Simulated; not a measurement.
# Stack of Sc2CF2 MXene under Ta2CO2 MXene, upper layer turned by 180° in a perpendicular field, part 3 of 4

Wanted: the out-of-plane response of the stack of Sc2CF2 MXene under Ta2CO2 MXene, upper layer turned by 180°. A positive field points along +c.

Plane-wave DFT, PBE-D3(BJ), built-in PAW.

So far. Step 7 (Single point, field 0.2 V/Å): The dipole is 0.0964 e·Å, 0.116 e·Å from its value without field.

### 8. Atoms held, field 0.3 V/Å

Input file input.yaml:

```yaml
crystal:
  lattice:
    - [3.1693932652, 0.0, 0.0]
    - [-1.5846966326, 2.7447750822, 0.0]
    - [0.0, 0.0, 29.8463631427]
  atoms:
    - { symbol: F, position: [0.3333333333, 0.6666666667, 0.3015442772] }
    - { symbol: Sc, position: [0.6666666667, 0.3333333333, 0.3410305584] }
    - { symbol: C, position: [0.0, 0.0, 0.3838562839] }
    - { symbol: Sc, position: [0.3333333333, 0.6666666667, 0.4268212353] }
    - { symbol: F, position: [0.6666666667, 0.3333333333, 0.4655632085] }
    - { symbol: O, position: [0.0, 0.0, 0.5450066034] }
    - { symbol: Ta, position: [0.6666666667, 0.3333333333, 0.5804585003] }
    - { symbol: C, position: [0.3333333333, 0.6666666667, 0.6216676802] }
    - { symbol: Ta, position: [0.0, 0.0, 0.6629233834] }
    - { symbol: O, position: [0.6666666667, 0.3333333333, 0.6984557228] }
kpoints:
  mp_grid: { grid: [18, 18, 1] }
  band_path:
    path: [[0, 0, 0], [0.5, 0, 0], [0.33333333, 0.33333333, 0], [0, 0, 0]]
    npoints: 16
hamiltonian:
  xc: pbe
  dispersion: d3bj
scf:
  occupations: { method: fermi_dirac, width: 0.05 }
  convergence: { dr2_threshold: 1.0e-10 }
efield:
  axis: 3
  dipole_correction: true
  ramp_position: 0.97
  ramp_width: 0.06
  amplitude: 0.3
output:
  dos: { projected: true, e_range: [-6, 5] }
  bader: true
  write_potential: true
  write_density: true
  volumetric_format: npy
  elf: true
```

Launch:

```
$ dft run input.yaml --threads 4 --pin off --max-ram 6144MiB --backend cpu --events-out ev --progress --plain --runs-dir out
```

Numbers of over 12 decimals in the logs are rounded to 6 here.

What it wrote:

```text
[...]
Crystal: 10 atoms, lattice volume = 259.642 Å³
Basis set: ecut = 420 eV, 5043 PW (Γ)
Bands: 51, of which v1, the nominal top of the filled ones, is band 41 counted from 1 (40 counted from 0)
Symmetry: 6 space group operations
[...]
k-points: 37 of 324 (time reversal used)
[...]
--- Bader charges: 10 sites ---
  site symbol  charge [e]  shift [e]
     0      F     -0.7942     0.0001
     1     Sc      1.7881     0.0001
     2      C     -2.0080     0.0000
     3     Sc      1.7987     0.0001
     4      F     -0.7879     0.0001
     5      O     -1.2218     0.0007
     6     Ta      2.2126     0.0006
     7      C     -2.0051     0.0027
     8     Ta      2.2238     0.0007
     9      O     -1.2062     0.0007
  estimated error of the sums over rays = 8.5e-4 e
[key lines of the parts left out:]
SCF converged after 22 iterations
Free energy (F): -27402.064442 eV
Fermi energy:    3.113069 eV
Dipole field:    D = 0.105650 V/Å  (p = 0.151594 e·Å, saw-weighted, corrected)
```

Elapsed: 56 s, on 4 threads of Arm Neoverse V2, shared host; peak memory 1 GiB; 3.7 min of CPU time.

The dipole is 0.152 e·Å, 0.171 e·Å from its value without field.

### 9. Response, atoms held

This step: plane-wave DFT, PBE-D3(BJ), built-in PAW; response to a field along the normal, atoms held.

The dipoles give the slope, and the difference of two potentials shows where the field is screened.

This step gave:

| Property | Result |
| --- | --- |
| equivalent conductor thickness p/(ε₀AE) | 12.13 Å |
| distance between the outer atoms | 11.85 Å |

The dipole of the cell by applied field:

```
applied field (V/Å)  dipole of the cell (e·Å)
             -0.050                   -0.0485
              0.000                   -0.0192
              0.050                   0.00992
              0.100                    0.0390
              0.200                    0.0964
              0.300                     0.152
```

Local field over the applied field, running mean. From the potentials at -0.05 and 0.05 V/Å; running mean over 2.5 Å. Local field over applied field against z:

```
z (Å)  local field over applied field
    5                           1.000
    6                           0.995
    7                           0.947
    8                           0.743
    9                           0.470
   10                           0.228
   11                          0.0782
   12                         0.00826
   13                          0.0173
   14                          0.0570
   15                          0.0662
   16                          0.0451
   17                          0.0150
   18                         0.00471
   19                          0.0283
   20                           0.116
   21                           0.375
   22                           0.717
   23                           0.946
   24                           0.995
   25                           1.000
```

The induced electron density oscillates, so the rows of the table below give means over windows of 1 Å about each position, cut where the curve ends. Its maxima inside the range that stand out by 2 % of the span (Å: e/Å³ per V/Å): 8.4: 0.00322, 9.1: 0.00163, 10.1: 0.00173, 11.5: 9.8e-4, 14.0: -2.9e-5, 15.7: 4.0e-4, 16.6: 4.0e-4, 18.1: 3.1e-4, 20.0: -1.2e-4, 20.9: -0.00159. Its minima: 9.0: 0.0012, 9.6: 6.2e-5, 11.0: 3.1e-4, 12.7: -4.4e-4, 14.5: -3.2e-4, 16.3: 1.5e-4, 17.5: -1.5e-4, 19.1: -5.2e-4, 20.6: -0.00199, 21.5: -0.00368.

Electrons, planar mean, per unit field. Induced electron density against z; means over each step:

z (Å), induced electron density (e/Å³ per V/Å) and a bar from the least value:
```
        5    0.00000 ################
        6    0.00002 ################
        7    0.00029 ##################
        8    0.00209 ##############################
        9    0.00141 #########################
       10    0.00106 #######################
       11    0.00066 ####################
       12    0.00002 ################
       13   -0.00026 ##############
       14   -0.00017 ###############
       15   -0.00001 ################
       16    0.00030 ##################
       17    0.00007 ################
       18    0.00010 #################
       19   -0.00036 #############
       20   -0.00041 #############
       21   -0.00235 
       22   -0.00214 #
       23   -0.00029 ##############
       24   -0.00002 ################
       25    0.00000 ################
```

By hand: between -0.05 and 0.05 V/Å the dipole changes by 0.05844 e·Å, a slope of 0.5844 e·Å²/V. A perfect conductor of thickness t has p = ε₀AEt, so t = 180.95 × 0.5844 / 8.699 = 12.16 Å (e/ε₀ = 180.95 V·Å, A in Å²).

The induced dipole is that of a conductor 12.13 Å thick.

### 10. Field on, atoms free, field 0.1 V/Å

This step: plane-wave DFT, PBE-D3(BJ), built-in PAW.

Now the atoms may follow the field. A weak field makes forces of meV/Å to tens of meV/Å, so the force tolerance is set well below the usual one.

input.yaml, as its differences from that of step 8:

```diff
@@ -17,6 +17,3 @@
 kpoints:
-  mp_grid: { grid: [18, 18, 1] }
-  band_path:
-    path: [[0, 0, 0], [0.5, 0, 0], [0.33333333, 0.33333333, 0], [0, 0, 0]]
-    npoints: 16
+  mp_grid: { grid: [12, 12, 1] }
 hamiltonian:
@@ -32,6 +29,7 @@
   ramp_width: 0.06
-  amplitude: 0.3
+  amplitude: 0.1
+relax:
+  f_tol: 0.001
+  max_steps: 60
 output:
-  dos: { projected: true, e_range: [-6, 5] }
-  bader: true
   write_potential: true
@@ -39,2 +37 @@
   volumetric_format: npy
-  elf: true
```

What it wrote:

```text
[...]
Crystal: 10 atoms, lattice volume = 259.642 Å³
Basis set: ecut = 420 eV, 5043 PW (Γ), exchange–correlation on 48×48×400 points (8 copies of the dense FFT grid, shifted against one another)
Bands: 51, of which v1, the nominal top of the filled ones, is band 41 counted from 1 (40 counted from 0)
Symmetry: 6 space group operations
[...]
k-points: 19 of 144 (time reversal used)
[...]
SCF iter   1: F=—  HF=-27413.825816 eV  |F-HF|=—  |Δ(HF+E_count)|=         —  Δρ=1.08e-1  dr2=7.27e1  ethr=3.10e-3  p=0.065 e·Å  D=4.55e-2 V/Å  ΔV_dip=-1.36 eV  dr2_dipole=9.96e0  V_vac-E_F(+/−)=8.25/6.91 eV  ⟨swp⟩=8.2  Hψ=4477  notcnv=0  defer=7
[...]
SCF iter  20: F=-27402.045899 eV  HF=-27402.045899 eV  |F-HF|=4.00e-11  |Δ(HF+E_count)|=  6.18e-11  Δρ=7.26e-8  dr2=1.47e-11  ethr=1.00e-12  p=0.041 e·Å  D=2.83e-2 V/Å  ΔV_dip=-0.84 eV  dr2_dipole=1.67e-12  V_vac-E_F(+/−)=6.07/4.22 eV  ⟨swp⟩=7.1  Hψ=5486  notcnv=0
SCF 1 converged in 20 iterations: F = -27402.045899 eV  dr2 = 1.47e-11
[...]
relax step   1: F+E_penalty+E_count = -27402.04589891 eV  Δ(F+E_penalty+E_count) = +0.000e0 eV  max|allowed force component| = 6.684e-2 eV/Å  Δτ_max = 0.0000 Å  (20 SCF iters, accepted)
[...]
SCF iter   9: F=-27402.046035 eV  HF=-27402.046035 eV  |F-HF|=8.37e-11  |Δ(HF+E_count)|=   3.71e-9  Δρ=1.63e-7  dr2=8.26e-11  ethr=1.00e-12  p=0.044 e·Å  D=3.06e-2 V/Å  ΔV_dip=-0.91 eV  dr2_dipole=1.67e-11  V_vac-E_F(+/−)=6.05/4.27 eV  ⟨swp⟩=7.0  Hψ=6094  notcnv=0
SCF 2 converged in 9 iterations: F = -27402.046035 eV  dr2 = 8.26e-11
relax step   2: F+E_penalty+E_count = -27402.04603502 eV  Δ(F+E_penalty+E_count) = -1.361e-4 eV  max|allowed force component| = 1.677e-2 eV/Å  Δτ_max = 0.0021 Å  (9 SCF iters, accepted)
SCF iter   1: F=—  HF=-27402.046348 eV  |F-HF|=—  |Δ(HF+E_count)|=         —  Δρ=1.06e-4  dr2=8.74e-5  ethr=1.93e-6  p=0.044 e·Å  D=3.06e-2 V/Å  ΔV_dip=-0.91 eV  dr2_dipole=1.60e-5  V_vac-E_F(+/−)=6.05/4.27 eV  ⟨swp⟩=2.2  Hψ=1420  notcnv=0  defer=51
[...]
SCF iter   9: F=-27402.046054 eV  HF=-27402.046054 eV  |F-HF|=8.37e-11  |Δ(HF+E_count)|=  6.18e-11  Δρ=1.39e-7  dr2=3.91e-11  ethr=1.00e-12  p=0.044 e·Å  D=3.05e-2 V/Å  ΔV_dip=-0.91 eV  dr2_dipole=5.95e-13  V_vac-E_F(+/−)=6.05/4.27 eV  ⟨swp⟩=6.8  Hψ=5699  notcnv=0
SCF 3 converged in 9 iterations: F = -27402.046054 eV  dr2 = 3.91e-11
relax step   3: F+E_penalty+E_count = -27402.04605402 eV  Δ(F+E_penalty+E_count) = -1.900e-5 eV  max|allowed force component| = 2.839e-3 eV/Å  Δτ_max = 0.0014 Å  (9 SCF iters, accepted)
SCF iter   1: F=—  HF=-27402.046332 eV  |F-HF|=—  |Δ(HF+E_count)|=         —  Δρ=3.74e-5  dr2=7.26e-6  ethr=1.72e-7  p=0.044 e·Å  D=3.05e-2 V/Å  ΔV_dip=-0.91 eV  dr2_dipole=1.51e-7  V_vac-E_F(+/−)=6.05/4.27 eV  ⟨swp⟩=2.1  Hψ=1535  notcnv=0  defer=51
[...]
SCF iter   8: F=-27402.046055 eV  HF=-27402.046055 eV  |F-HF|=1.02e-10  |Δ(HF+E_count)|=  1.64e-10  Δρ=1.29e-7  dr2=3.38e-11  ethr=1.00e-12  p=0.044 e·Å  D=3.05e-2 V/Å  ΔV_dip=-0.91 eV  dr2_dipole=5.51e-13  V_vac-E_F(+/−)=6.05/4.27 eV  ⟨swp⟩=8.2  Hψ=5527  notcnv=0
SCF 4 converged in 8 iterations: F = -27402.046055 eV  dr2 = 3.38e-11
relax step   4: F+E_penalty+E_count = -27402.04605500 eV  Δ(F+E_penalty+E_count) = -9.824e-7 eV  max|allowed force component| = 8.981e-4 eV/Å  Δτ_max = 0.0006 Å  (8 SCF iters, accepted)
[...]
the band table was solved once a step of the walk had ended and its energy, with any forces and stress, was formed, with the checks that follow a solve (5632 applications of the Hamiltonian). They found nothing against the state; the energy, forces and stress were not computed again (output.eigenvalues in the input reference)
[...]
SCF converged after 8 iterations
Free energy (F): -27402.046055 eV
[...]
Internal energy: -27402.037002 eV  (E = F + TS)
E sigma→0 (E₀):  -27402.041529 eV
Entropy (-TS):   -0.009053 eV (-0.905 meV/atom)
Fermi energy:    3.042029 eV
Dipole field:    D = 0.030471 V/Å  (p = 0.043723 e·Å, saw-weighted, corrected)
Work function:   not extracted (applied field tilts the vacuum); planar V_es + V_field profile in the machine report
[...]
--- Forces (eV/Å), atoms counted from 1 ---
  atom   1  F      0.00000000     0.00000000     0.00010573
  atom   2  Sc     0.00000000    -0.00000000     0.00048388
  atom   3  C      0.00000000     0.00000000    -0.00082272
  atom   4  Sc     0.00000000     0.00000000     0.00058006
  atom   5  F      0.00000000    -0.00000000    -0.00030101
  atom   6  O      0.00000000    -0.00000000    -0.00029345
  atom   7  Ta     0.00000000    -0.00000000     0.00089835
  atom   8  C      0.00000000    -0.00000000    -0.00026688
  atom   9  Ta     0.00000000     0.00000000    -0.00014230
  atom  10  O      0.00000000     0.00000000    -0.00023890
  max |Σ_I F_I| component: 2.77e-6 eV/Å
--- Band table (eV; the first three rows and the last of 19) ---
  k-point 0: bands = [... 37 lower, 1.1657, 2.3727, 2.3727, 2.9263, 2.9263, 3.3687, 4.7690, 4.7690, ... 6 higher]
  k-point 1: bands = [... 37 lower, 1.2184, 2.4635, 2.6497, 2.7621, 2.8754, 3.4764, 4.8642, 4.8643, ... 6 higher]
  k-point 2: bands = [... 37 lower, 1.3361, 2.0298, 2.2075, 2.7601, 3.3954, 3.9533, 4.9714, 5.0268, ... 6 higher]
  k-point 18: bands = [... 37 lower, 0.9042, 0.9157, 1.6391, 3.5625, 4.0871, 4.0901, 5.7663, 6.1006, ... 6 higher]
--- Relaxed structure (4 steps of the walk, 4 accepted, 0 SCFs on fresh bases) ---
  F+E_penalty+E_count = -27402.04605500 eV   max|allowed force component| = 8.981e-4 eV/Å
  atoms:
    - { symbol: F, position: [0.333333, 0.666667, 0.301439] }
    - { symbol: Sc, position: [0.666667, 0.333333, 0.341073] }
    - { symbol: C, position: [-1.779307875019462e-17, -2.2212892022582934e-17, 0.383835] }
    - { symbol: Sc, position: [0.333333, 0.666667, 0.426816] }
    - { symbol: F, position: [0.666667, 0.333333, 0.465538] }
    - { symbol: O, position: [-1.7742657502106174e-17, -2.2198485951700523e-17, 0.545021] }
    - { symbol: Ta, position: [0.666667, 0.333333, 0.580488] }
    - { symbol: C, position: [0.333333, 0.666667, 0.621702] }
[...]
- { symbol: O, position: [0.666667, 0.333333, 0.698438] }
```

It took 26 s on 4 threads; peak memory 0.79 GiB.

No atom moved by 0.005 Å in the relaxation.

This step gave:

```
energy at zero smearing : -27402.0415 eV
dipole along the normal : 0.04372 e·Å
```

The relaxation took 4 steps and lowered the energy by 1.6e-4 eV; the largest force on the free atoms ends at 9.0e-4 eV/Å.

The dipole is 0.0437 e·Å, 0.0630 e·Å from its value without field.

### 11. Relaxing in the field, field -0.1 V/Å

The opposite sign, again from the field-free geometry; the difference of the two cancels what relaxes without a field.

input.yaml, as its differences from that of step 10:

```diff
@@ -29,3 +29,3 @@
   ramp_width: 0.06
-  amplitude: 0.1
+  amplitude: -0.1
 relax:
```

What it wrote:

```text
[...]
Crystal: 10 atoms, lattice volume = 259.642 Å³
Basis set: ecut = 420 eV, 5043 PW (Γ), exchange–correlation on 48×48×400 points (8 copies of the dense FFT grid, shifted against one another)
Bands: 51, of which v1, the nominal top of the filled ones, is band 41 counted from 1 (40 counted from 0)
Symmetry: 6 space group operations
[...]
- { symbol: Sc, position: [0.333333, 0.666667, 0.426789] }
    - { symbol: F, position: [0.666667, 0.333333, 0.465555] }
[...]
- { symbol: Ta, position: [0.666667, 0.333333, 0.580467] }
    - { symbol: C, position: [0.333333, 0.666667, 0.621676] }
    - { symbol: Ta, position: [-1.777992826158683e-17, -2.220913474012356e-17, 0.662912] }
    - { symbol: O, position: [0.666667, 0.333333, 0.698518] }
[key lines of the parts left out:]
SCF converged after 6 iterations
Free energy (F): -27402.049580 eV
Fermi energy:    3.015760 eV
Dipole field:    D = -0.055205 V/Å  (p = -0.079212 e·Å, saw-weighted, corrected)
```

Run time: 27 s. Hardware: 4 threads; peak memory 0.8 GiB.

No atom moved by 0.005 Å in the relaxation.

This step gave:

```yaml
energy_at_zero_smearing: -27402.0445 eV
dipole_along_the_normal: -0.07921 e·Å
```

The relaxation took 5 steps and lowered the energy by 1.6e-4 eV; the largest force on the free atoms ends at 2.3e-4 eV/Å.

The dipole is -0.0792 e·Å, -0.0600 e·Å from its value without field.

### 12. Response, atoms relaxed

This step: plane-wave DFT, PBE-D3(BJ), built-in PAW; response to a field along the normal, atoms relaxed.

The same analysis on the two relaxed runs holds the ionic part too; their mesh is coarser, so small differences from the held value can come from that.

This step gave:

```yaml
equivalent_conductor_thickness_p_eps_0ae: 12.79 Å
```

Dipole of the cell against applied field:

```
applied field (V/Å)  dipole of the cell (e·Å)
            -0.1000                   -0.0792
             0.1000                    0.0437
```

Local field over the applied field, running mean. From the potentials at -0.1 and 0.1 V/Å; running mean over 2.5 Å. Table of local field over applied field by z:

z (Å), local field over applied field and a bar from the least value:
```
        5      1.000 ##############################
        6      0.995 ##############################
        7      0.892 ###########################
        8      0.834 ##########################
        9      0.289 ###########
       10      0.090 ######
       11     -0.140 
       12      0.093 ######
       13      0.009 ####
       14      0.055 #####
       15      0.108 #######
       16      0.056 #####
       17      0.025 ####
       18      0.047 #####
       19     -0.104 #
       20      0.081 ######
       21      0.313 ############
       22      0.761 ########################
       23      0.935 ############################
       24      0.995 ##############################
       25      1.000 ##############################
```

Electrons, planar mean, per unit field. The induced electron density by z:

```
z (Å)  induced electron density (e/Å³ per V/Å)
  5.5                                   5.1e-6
  6.0                                   1.5e-5
  6.5                                   6.5e-5
  7.0                                   2.6e-4
  7.5                                  0.00112
  8.0                                  0.00565
  8.5                                   0.0349
  9.0                                  -6.3e-4
  9.5                                  -0.0534
 10.0                                  -0.0199
 10.5                                   0.0283
 11.0                                   0.0117
 11.5                                  0.00260
 12.0                                 -0.00279
 12.5                                 -0.00484
 13.0                                  0.00555
 13.5                                  0.00737
 14.0                                 -0.00228
 14.5                                 -0.00251
 15.0                                  -2.5e-4
 15.5                                   4.4e-4
 16.0                                   3.6e-4
 16.5                                 -0.00289
 17.0                                 -0.00359
 17.5                                   5.1e-4
 18.0                                  0.00186
 18.5                                 -0.00158
 19.0                                 -0.00778
 19.5                                 -0.00712
 20.0                                  0.00947
 20.5                                   0.0253
 21.0                                 -0.00910
 21.5                                  -0.0109
 22.0                                 -0.00299
 22.5                                  -8.5e-4
 23.0                                  -2.5e-4
 23.5                                  -6.9e-5
 24.0                                  -1.8e-5
 24.5                                  -5.8e-6
 25.0                                  -1.4e-6
```

The induced dipole is that of a conductor 12.79 Å thick.

(Part 3 of 4 ends here.)

[Logs are printed without paths, hosts, clocks, repeated set-up lines and the standing remarks that a program may print on its own settings, such as how far it seeks lower states.]

[Hosts, paths, dates, database ids (printed as entryN), source tags and the programs' standing remarks are cut or masked in the printed files.]

[Maps of the electrostatic potential energy from the program leave out the sawtooth potential of an applied field or a dipole correction, so their vacuum need not be flat; planar profiles and work functions include it.]
